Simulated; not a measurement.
# How the conductance of TiC/MgO/NbB2 changes with thickness, part 4 of 6

Aim: the conductance of TiC/MgO/NbB2 junctions as the barrier thickens. The lower electrode is TiC rock salt(111), the upper one NbB2 AlB2(0001); the barrier is MgO rock salt(111) (Mg and Mg faces). In the first transport cell, after relaxation, the nearest pair of electrode and barrier is Ti–Mg at 3.23 Å, at a slant, at the lower face and Nb–Mg at 3.15 Å, at a slant, at the upper one. All share a net of side 3.062 Å, which strains the lower electrode by +0.0 %, the upper one by -1.5 % and the barrier by +1.9 %, against typed lattice constants near PBE's. The first steps treat the bulk electrodes alone.

PBE DFT, plane waves, PAW files (the session's first sound run).

So far, transmission at the Fermi level (a spin, zone mean): step 5 (transmission over a wide range of energy) 1.3e-5. Also channels of the lower lead: step 5 0.292.

## (6) Conductance on a fine mesh, atomic planes in the barrier 5, gap between the electrodes 10.27 Å

Level of this step: PBE DFT, plane waves, PAW files; ballistic transmission by layer matching between semi-infinite leads.

System of this step: TiC/MgO/NbB2. The cell holds 42 atoms: 8 Ti, 7 C, 3 Mg, 2 O, 8 Nb and 14 B. Its edges and angles: a = 3.062 Å, b = 3.062 Å, c = 65.016 Å, α = 90.0°, β = 90.0°, γ = 120.0°. Regions: left electrode, 15 atoms (8 Ti and 7 C); barrier, 5 atoms (3 Mg and 2 O); right electrode, 22 atoms (8 Nb and 14 B). Vacuum lies along c.

The conductance needs T(E) within ten thermal energies of the Fermi level, on steps under 1.5 kT, and a finer mesh (30×30), since the current can rest on few wavevectors.

The input, input.yaml:

```yaml
crystal:
  lattice:
    - [3.062, 0.0, 0.0]
    - [-1.531, 2.6517697864, 0.0]
    - [0.0, 0.0, 65.0157481581]
  atoms:
    - { symbol: Ti, position: [0.33333333, 0.66666667, 0.1076662224] }
    - { symbol: C, position: [0.66666667, 0.33333333, 0.1269130914] }
    - { symbol: Ti, position: [0.0, 0.0, 0.1461599605] }
    - { symbol: C, position: [0.33333333, 0.66666667, 0.1654068295] }
    - { symbol: Ti, position: [0.66666667, 0.33333333, 0.1846536985] }
    - { symbol: C, position: [0.0, 0.0, 0.2039005676] }
    - { symbol: Ti, position: [0.33333333, 0.66666667, 0.2231474366] }
    - { symbol: C, position: [0.66666667, 0.33333333, 0.2423943056] }
    - { symbol: Ti, position: [0.0, 0.0, 0.2616411747] }
    - { symbol: C, position: [0.33333333, 0.66666667, 0.2808880437] }
    - { symbol: Ti, position: [0.66666667, 0.33333333, 0.3001349127] }
    - { symbol: C, position: [0.0, 0.0, 0.3193817818] }
    - { symbol: Ti, position: [0.33333333, 0.66666667, 0.3386286508] }
    - { symbol: C, position: [0.66666667, 0.33333333, 0.3578755198] }
    - { symbol: Ti, position: [0.0, 0.0, 0.3725934535] }
    - { symbol: Mg, position: [0.33333333, 0.66666667, 0.4142202209] }
    - { symbol: O, position: [0.66666667, 0.33333333, 0.4334704266] }
    - { symbol: Mg, position: [0.0, 0.0, 0.452333578] }
    - { symbol: O, position: [0.33333333, 0.66666667, 0.4709210039] }
    - { symbol: Mg, position: [0.66666667, 0.33333333, 0.4904163076] }
    - { symbol: Nb, position: [0.0, 0.0, 0.5305651559] }
    - { symbol: B, position: [0.33333333, 0.66666667, 0.5547682073] }
    - { symbol: B, position: [0.66666667, 0.33333333, 0.5547682073] }
    - { symbol: Nb, position: [0.0, 0.0, 0.5807347896] }
    - { symbol: B, position: [0.33333333, 0.66666667, 0.6067013719] }
    - { symbol: B, position: [0.66666667, 0.33333333, 0.6067013719] }
    - { symbol: Nb, position: [0.0, 0.0, 0.6326679543] }
    - { symbol: B, position: [0.33333333, 0.66666667, 0.6586345366] }
    - { symbol: B, position: [0.66666667, 0.33333333, 0.6586345366] }
    - { symbol: Nb, position: [0.0, 0.0, 0.6846011189] }
    - { symbol: B, position: [0.33333333, 0.66666667, 0.7105677013] }
    - { symbol: B, position: [0.66666667, 0.33333333, 0.7105677013] }
    - { symbol: Nb, position: [0.0, 0.0, 0.7365342836] }
    - { symbol: B, position: [0.33333333, 0.66666667, 0.7625008659] }
    - { symbol: B, position: [0.66666667, 0.33333333, 0.7625008659] }
    - { symbol: Nb, position: [0.0, 0.0, 0.7884674483] }
    - { symbol: B, position: [0.33333333, 0.66666667, 0.8144340306] }
    - { symbol: B, position: [0.66666667, 0.33333333, 0.8144340306] }
    - { symbol: Nb, position: [0.0, 0.0, 0.8404006129] }
    - { symbol: B, position: [0.33333333, 0.66666667, 0.8663671953] }
    - { symbol: B, position: [0.66666667, 0.33333333, 0.8663671953] }
    - { symbol: Nb, position: [0.0, 0.0, 0.8923337776] }
kpoints:
  mp_grid: { grid: [12, 12, 1] }
scf:
  occupations: { method: fermi_dirac, width: 0.1 }
  max_iter: 150
hamiltonian:
  xc: pbe
output:
  transmission:
    kmesh: [30, 30]
    e_range: [-0.26, 0.27]
    de: 0.0375
    leads: [[6, 8], [30, 33]]
```

Command:

```sh
$ dft run input.yaml --threads 4 --pin off --max-ram 18432MiB --backend cpu --events-out ev --progress --plain --runs-dir out
```

Numbers of over 12 decimals in the logs are rounded to 6 here.

What it wrote:

```text
[...]
Crystal: 42 atoms, lattice volume = 527.910 Å³
Basis set: ecut = 420 eV, 10249 PW (Γ)
Bands: 198, of which v1, the nominal top of the filled ones, is band 156 counted from 1 (155 counted from 0)
Symmetry: 6 space group operations
[...]
k-points: 19 of 144 (time reversal used)
[...]
SCF iter   1: F=—  HF=-67291.556149 eV  |F-HF|=—  |Δ(HF+E_count)|=         —  Δρ=1.50e-2  dr2=1.70e2  ethr=1.77e-3  ⟨swp⟩=10.0  Hψ=19888  notcnv=0  defer=11
[...]
SCF iter  11: F=-67291.162153 eV  HF=-67291.162153 eV  |F-HF|=2.94e-8  |Δ(HF+E_count)|=   4.22e-8  Δρ=1.72e-6  dr2=5.17e-8  ethr=3.21e-11  ⟨swp⟩=2.8  Hψ=7121  notcnv=0
SCF 1 converged in 11 iterations: F = -67291.162153 eV  dr2 = 5.17e-8
[...]
transmission: 469 of 4641 steps passed
transmission: 929 of 4641 steps passed
[...]
transmission: 4641 of 4641 steps passed
SCF converged after 11 iterations
Free energy (F): -67291.162153 eV
[...]
Internal energy: -67290.596765 eV  (E = F + TS)
E sigma→0 (E₀):  -67290.879459 eV
Entropy (-TS):   -0.565388 eV (-13.462 meV/atom)
Fermi energy:    12.038271 eV
[...]
--- Band table (eV; the first three rows and the last of 19) ---
  k-point 0: bands = [... 152 lower, 11.6274, 11.6326, 11.6326, 11.6557, 11.6557, 11.6660, 11.6694, 12.0839, ... 38 higher]
  k-point 1: bands = [... 152 lower, 11.6142, 11.6922, 11.6994, 11.8085, 11.8490, 11.8930, 11.9389, 12.0164, ... 38 higher]
  k-point 2: bands = [... 152 lower, 11.6693, 11.6999, 11.7090, 11.7391, 11.8801, 11.8924, 11.9456, 12.0279, ... 38 higher]
  k-point 18: bands = [... 152 lower, 11.9791, 12.2549, 12.2562, 12.3473, 12.3504, 12.7148, 12.7715, 12.7736, ... 38 higher]
--- Transmission ---
  basis      : 73 plane waves across, 51 finite elements along
  points     : 91, standing for a mesh of 30 x 30
  filling    : by the input's occupations and mesh, since the crystals that have channels conduct as metals do. If one of these is a semiconductor, that mesh has misplaced its level
[...]
crystal 0  : Ti1C1, at the sites [6, 8], period 2.5027 Å, over 17.52 Å; its Hamiltonian steps by up to 3.8 meV
[...]
filled         : 52.1 meV under the level at which it is neutral
    channels       : 3.166667e-1 a spin
    conductance    : 3.0850e14 S/m² at 300 K; may be off by some 0.0 % by where its bands' edges are placed, 11.1 % from the k-mesh, 5.7 % from the distance to neutral
    slowest decay  : 0.0240 /Å at (0.4333, 0.0333)
[...]
filled         : 5.7 meV under the level at which it is neutral
    channels       : 1.358889e0 a spin
[...]
slowest decay  : 0.0132 /Å at (0.2667, 0.0000)
  junction   : crystal 0 to crystal 1, 16.92 to 44.24 Å
    transmission   : 1.373473e-4 a spin
    conductance    : 1.3449e11 S/m² at 300 K (1.2442e11 on every other point, 1.4556e11 on every other energy)
    error estimate : 8.2 % from the energy spacing and 8.7 % from band edges of the leads and from resonances (wavevectors taken as independent; lower de), 28.4 % from the k-mesh, 19.3 % from the steps of its leads' Hamiltonians or their offsets (lay more layers), 2.1 % from the distance to neutral
    resistance     : 7.4335e0 Ω µm² beyond half of each lead's own
```

Run time: 3.1 min. Hardware: 4 threads of Arm Neoverse V2, shared host; peak memory 3.2 GiB.

Numbers from this step:

```yaml
free_energy: -67291.1622 eV
fermi_energy: 12.04 eV
transmission_at_the_fermi_level_a_spin_zone_mean: 1.37e-4
channels_of_the_lower_lead: 0.3167
channels_of_the_upper_lead: 1.359
potential_step_in_the_lower_lead: 3.8 meV
ballistic_conductance_of_the_lower_lead: 3.08e14 S/m²
ballistic_conductance_of_the_upper_lead: 1.30e15 S/m²
junction_conductance: 1.34e11 S/m²
error_estimates_by_source_in_the_log_s_order: 8.2, 8.7, 28.4, 19.3, 2.1 %
resistance_area_product_beyond_the_leads: 7.434 Ω um²
```

One spin. Transmission, zone mean against energy, zero at the Fermi level:

| energy (eV) | transmission, zone mean |
| --- | --- |
| -0.260 | 1.5e-4 |
| -0.223 | 1.9e-4 |
| -0.185 | 1.4e-4 |
| -0.147 | 1.3e-4 |
| -0.110 | 1.6e-4 |
| -0.072 | 2.5e-4 |
| -0.035 | 1.4e-4 |
| 0.003 | 1.4e-4 |
| 0.040 | 9.4e-5 |
| 0.077 | 1.3e-4 |
| 0.115 | 1.8e-4 |
| 0.152 | 3.8e-4 |
| 0.190 | 7.5e-4 |
| 0.228 | 0.00138 |
| 0.265 | 0.00221 |

One spin. Table of open channels, zone mean by energy, zero at the Fermi level:

| energy (eV) | lower lead | upper lead |
| --- | --- | --- |
| -0.260 | 0.353 | 1.17 |
| -0.223 | 0.32 | 1.18 |
| -0.185 | 0.327 | 1.23 |
| -0.147 | 0.333 | 1.28 |
| -0.110 | 0.327 | 1.33 |
| -0.072 | 0.327 | 1.34 |
| -0.035 | 0.313 | 1.33 |
| 0.003 | 0.317 | 1.36 |
| 0.040 | 0.347 | 1.36 |
| 0.077 | 0.347 | 1.43 |
| 0.115 | 0.36 | 1.48 |
| 0.152 | 0.387 | 1.54 |
| 0.190 | 0.42 | 1.52 |
| 0.228 | 0.413 | 1.55 |
| 0.265 | 0.393 | 1.56 |

Transmission over k1 and k2. At 0.0025 eV from the Fermi level.

Ten even steps from '0' (0.00 × 1e-3) to '9' (5.51 × 1e-3), each cell a mean:
```
000000000000000000000000000000
000000000000000000000000000000
000000000000000000000000000000
000000000000000000000000000000
000000000000000000000000000000
000000000000000000000000000000
000000000000000000000000000000
000000000000181000000000000000
000000000004243122000000000000
000000000007421138100000000000
000000000000220002100000000000
000000000000162101440000000000
000000000000053133260000000000
000000000000000029100000000000
000000000000000000000000000000
000000000000000000000000000000
000000000000000000000000000000
000000000000000000000000000000
000000000000000000000000000000
000000000000000000000000000000
000000000000000000000000000000
000000000000000000000000000000
```
Columns: k1 (b1) from -0.5 to 0.467; rows upwards: k2 (b2) from -0.5 to 0.467.

G = 1.3e11 S/m² (1/G = 7.44 Ω µm²). The largest error estimate is 28 %, from the mesh across the current. In the worse lead the potential repeats within 5.3 meV, which the program lets pass, though it still puts 19 % of error on the junction's conductance through them. By hand, Landauer's formula with T at one energy: G = (e²/h) ΣT / A = 3.874e-5 S × 2.7e-4 / 8.120 Å² = 1.3e11 S/m², with T summed over both spins. The printed value averages T over the Fermi window and is 1.0 times this.

## (7) Conductance, 44 atoms

System of this step: TiC/MgO/NbB2. The cell holds 44 atoms: 8 Ti, 7 C, 4 Mg, 3 O, 8 Nb and 14 B. Cell: a = 3.062 Å, b = 3.062 Å, c = 67.458 Å, α = 90.0°, β = 90.0°, γ = 120.0°. Regions: left electrode, 15 atoms (8 Ti and 7 C); barrier, 7 atoms (4 Mg and 3 O); right electrode, 22 atoms (8 Nb and 14 B). Vacuum lies along c.

Barrier layers are added or taken out in the middle, and the relaxed faces stay.

The input, input.yaml:

```yaml
crystal:
  lattice:
    - [3.062, 0.0, 0.0]
    - [-1.531, 2.6517697864, 0.0]
    - [0.0, 0.0, 67.4576695466]
  atoms:
    - { symbol: Ti, position: [0.33333333, 0.66666667, 0.103768779] }
    - { symbol: C, position: [0.66666667, 0.33333333, 0.1223189245] }
    - { symbol: Ti, position: [0.0, 0.0, 0.1408690701] }
    - { symbol: C, position: [0.33333333, 0.66666667, 0.1594192157] }
    - { symbol: Ti, position: [0.66666667, 0.33333333, 0.1779693612] }
    - { symbol: C, position: [0.0, 0.0, 0.1965195068] }
    - { symbol: Ti, position: [0.33333333, 0.66666667, 0.2150696524] }
    - { symbol: C, position: [0.66666667, 0.33333333, 0.233619798] }
    - { symbol: Ti, position: [0.0, 0.0, 0.2521699435] }
    - { symbol: C, position: [0.33333333, 0.66666667, 0.2707200891] }
    - { symbol: Ti, position: [0.66666667, 0.33333333, 0.2892702347] }
    - { symbol: C, position: [0.0, 0.0, 0.3078203802] }
    - { symbol: Ti, position: [0.33333333, 0.66666667, 0.3263705258] }
    - { symbol: C, position: [0.66666667, 0.33333333, 0.3449206714] }
    - { symbol: Ti, position: [0.0, 0.0, 0.359105826] }
    - { symbol: Mg, position: [0.33333333, 0.66666667, 0.3992257329] }
    - { symbol: O, position: [0.66666667, 0.33333333, 0.4177790943] }
    - { symbol: Mg, position: [0.0, 0.0, 0.4359594126] }
    - { symbol: O, position: [0.33333333, 0.66666667, 0.4539284241] }
    - { symbol: Mg, position: [0.66666667, 0.33333333, 0.472158727] }
    - { symbol: O, position: [0.0, 0.0, 0.4900733008] }
    - { symbol: Mg, position: [0.33333333, 0.66666667, 0.5088628879] }
    - { symbol: Nb, position: [0.66666667, 0.33333333, 0.5475583754] }
    - { symbol: B, position: [0.0, 0.0, 0.5708852929] }
    - { symbol: B, position: [0.33333333, 0.66666667, 0.5708852929] }
    - { symbol: Nb, position: [0.66666667, 0.33333333, 0.5959119028] }
    - { symbol: B, position: [0.0, 0.0, 0.6209385126] }
    - { symbol: B, position: [0.33333333, 0.66666667, 0.6209385126] }
    - { symbol: Nb, position: [0.66666667, 0.33333333, 0.6459651225] }
    - { symbol: B, position: [0.0, 0.0, 0.6709917323] }
    - { symbol: B, position: [0.33333333, 0.66666667, 0.6709917323] }
    - { symbol: Nb, position: [0.66666667, 0.33333333, 0.6960183422] }
    - { symbol: B, position: [0.0, 0.0, 0.721044952] }
    - { symbol: B, position: [0.33333333, 0.66666667, 0.721044952] }
    - { symbol: Nb, position: [0.66666667, 0.33333333, 0.7460715619] }
    - { symbol: B, position: [0.0, 0.0, 0.7710981718] }
    - { symbol: B, position: [0.33333333, 0.66666667, 0.7710981718] }
    - { symbol: Nb, position: [0.66666667, 0.33333333, 0.7961247816] }
    - { symbol: B, position: [0.0, 0.0, 0.8211513915] }
    - { symbol: B, position: [0.33333333, 0.66666667, 0.8211513915] }
    - { symbol: Nb, position: [0.66666667, 0.33333333, 0.8461780013] }
    - { symbol: B, position: [0.0, 0.0, 0.8712046112] }
    - { symbol: B, position: [0.33333333, 0.66666667, 0.8712046112] }
    - { symbol: Nb, position: [0.66666667, 0.33333333, 0.896231221] }
kpoints:
  mp_grid: { grid: [12, 12, 1] }
scf:
  occupations: { method: fermi_dirac, width: 0.1 }
  max_iter: 150
hamiltonian:
  xc: pbe
output:
  transmission:
    kmesh: [30, 30]
    e_range: [-0.26, 0.27]
    de: 0.0375
    leads: [[6, 8], [32, 35]]
```

What it wrote:

```text
[...]
Crystal: 44 atoms, lattice volume = 547.737 Å³
Basis set: ecut = 420 eV, 10641 PW (Γ)
Bands: 208, of which v1, the nominal top of the filled ones, is band 164 counted from 1 (163 counted from 0)
Symmetry: 6 space group operations
[...]
k-points: 19 of 144 (time reversal used)
[...]
SCF iter   1: F=—  HF=-69785.672585 eV  |F-HF|=—  |Δ(HF+E_count)|=         —  Δρ=1.47e-2  dr2=1.84e2  ethr=1.77e-3  ⟨swp⟩=9.4  Hψ=20908  notcnv=0  defer=20
[...]
SCF iter  12: F=-69785.285260 eV  HF=-69785.285260 eV  |F-HF|=9.91e-9  |Δ(HF+E_count)|=   1.18e-8  Δρ=1.27e-6  dr2=1.73e-8  ethr=3.05e-11  ⟨swp⟩=2.5  Hψ=7193  notcnv=0
SCF 1 converged in 12 iterations: F = -69785.285260 eV  dr2 = 1.73e-8
[...]
transmission: 505 of 5005 steps passed
transmission: 1001 of 5005 steps passed
[...]
transmission: 5005 of 5005 steps passed
SCF converged after 12 iterations
Free energy (F): -69785.285260 eV
[...]
Internal energy: -69784.719595 eV  (E = F + TS)
E sigma→0 (E₀):  -69785.002427 eV
Entropy (-TS):   -0.565665 eV (-12.856 meV/atom)
Fermi energy:    11.994333 eV
[...]
--- Band table (eV; the first three rows and the last of 19) ---
  k-point 0: bands = [... 160 lower, 11.5834, 11.5886, 11.5886, 11.6117, 11.6117, 11.6219, 11.6254, 12.0399, ... 40 higher]
  k-point 1: bands = [... 160 lower, 11.5703, 11.6479, 11.6554, 11.7645, 11.8051, 11.8487, 11.8949, 11.9722, ... 40 higher]
  k-point 2: bands = [... 160 lower, 11.6253, 11.6561, 11.6651, 11.6948, 11.8362, 11.8484, 11.9017, 11.9838, ... 40 higher]
  k-point 18: bands = [... 160 lower, 11.9351, 12.2110, 12.2122, 12.3033, 12.3041, 12.6750, 12.7275, 12.7297, ... 40 higher]
--- Transmission ---
  basis      : 73 plane waves across, 55 finite elements along
  points     : 91, standing for a mesh of 30 x 30
[...]
filled         : 51.6 meV under the level at which it is neutral
    channels       : 3.166667e-1 a spin
[...]
slowest decay  : 0.0239 /Å at (0.4333, 0.0333)
[...]
filled         : 5.7 meV under the level at which it is neutral
    channels       : 1.358889e0 a spin
[...]
slowest decay  : 0.0132 /Å at (0.2667, 0.0000)
  junction   : crystal 0 to crystal 1, 17.11 to 46.68 Å
    transmission   : 2.491775e-5 a spin
[...]
resistance     : 4.2869e1 Ω µm² beyond half of each lead's own
```

Elapsed: 3.3 min, on 4 threads; peak memory 3.4 GiB.

This step gave:

```
free energy                                         : -69785.2853 eV
Fermi energy                                        : 11.99 eV
transmission at the Fermi level (a spin, zone mean) : 2.49e-5
potential step in the lower lead                    : 15 meV
ballistic conductance of the lower lead             : 3.09e14 S/m²
junction conductance                                : 2.33e10 S/m²
error estimates by source, in the log's order       : 29.2, 40.3, 38, 33.1, 3.6 %
resistance-area product beyond the leads            : 42.87 Ω um²
```

One spin. Transmission, zone mean against energy, zero at the Fermi level:

| energy (eV) | transmission, zone mean |
| --- | --- |
| -0.260 | 2.5e-5 |
| -0.223 | 3.4e-5 |
| -0.185 | 2.6e-5 |
| -0.147 | 2.2e-5 |
| -0.110 | 2.7e-5 |
| -0.072 | 4.7e-5 |
| -0.035 | 2.6e-5 |
| 0.003 | 2.5e-5 |
| 0.040 | 1.7e-5 |
| 0.077 | 1.9e-5 |
| 0.115 | 2.6e-5 |
| 0.152 | 6.6e-5 |
| 0.190 | 1.8e-4 |
| 0.228 | 2.6e-4 |
| 0.265 | 1.8e-4 |

One spin. Open channels, zone mean against energy, zero at the Fermi level:

(Unchanged from step 6.)

Transmission over k1 and k2. At 0.0025 eV from the Fermi level.

Ten even steps from '_' (0.00 × 1e-4) to '@' (9.48 × 1e-4), each cell a mean:
```
____________________________________________________________
____________________________________________________________
____________________________________________________________
____________________________________________________________
____________________________________________________________
____________________________________________________________
____________________________________________________________
________________________..%%..______________________________
______________________--::++==..::::________________________
______________________##++--..::==@@________________________
________________________::--..__..==..______________________
________________________..##--....::++==____________________
__________________________++--::====--**____________________
________________________________::@@..______________________
____________________________________________________________
____________________________________________________________
____________________________________________________________
____________________________________________________________
____________________________________________________________
____________________________________________________________
____________________________________________________________
____________________________________________________________
```
Columns: k1 (b1) from -0.5 to 0.467; rows upwards: k2 (b2) from -0.5 to 0.467.

G = 2.3e10 S/m² (1/G = 42.9 Ω µm²), 0.17 times the step before of this kind. Apart from band edges and resonances, the largest error estimate is 38 %, from the mesh across the current. For edges and narrow resonances that could lie between the energies solved the program puts 40 %, while dropping every other energy moves G by 29 %. In the worse lead the potential repeats within 15 meV, which the program lets pass, though it still puts 33 % of error on the junction's conductance through them.

(Part 4 of 6 ends here.)

[Logs are printed without paths, hosts, clocks, repeated set-up lines and the standing remarks that a program may print on its own settings, such as how far it seeks lower states.]

[Hosts, paths, dates, database ids (printed as entryN), source tags and the programs' standing remarks are cut or masked in the printed files.]
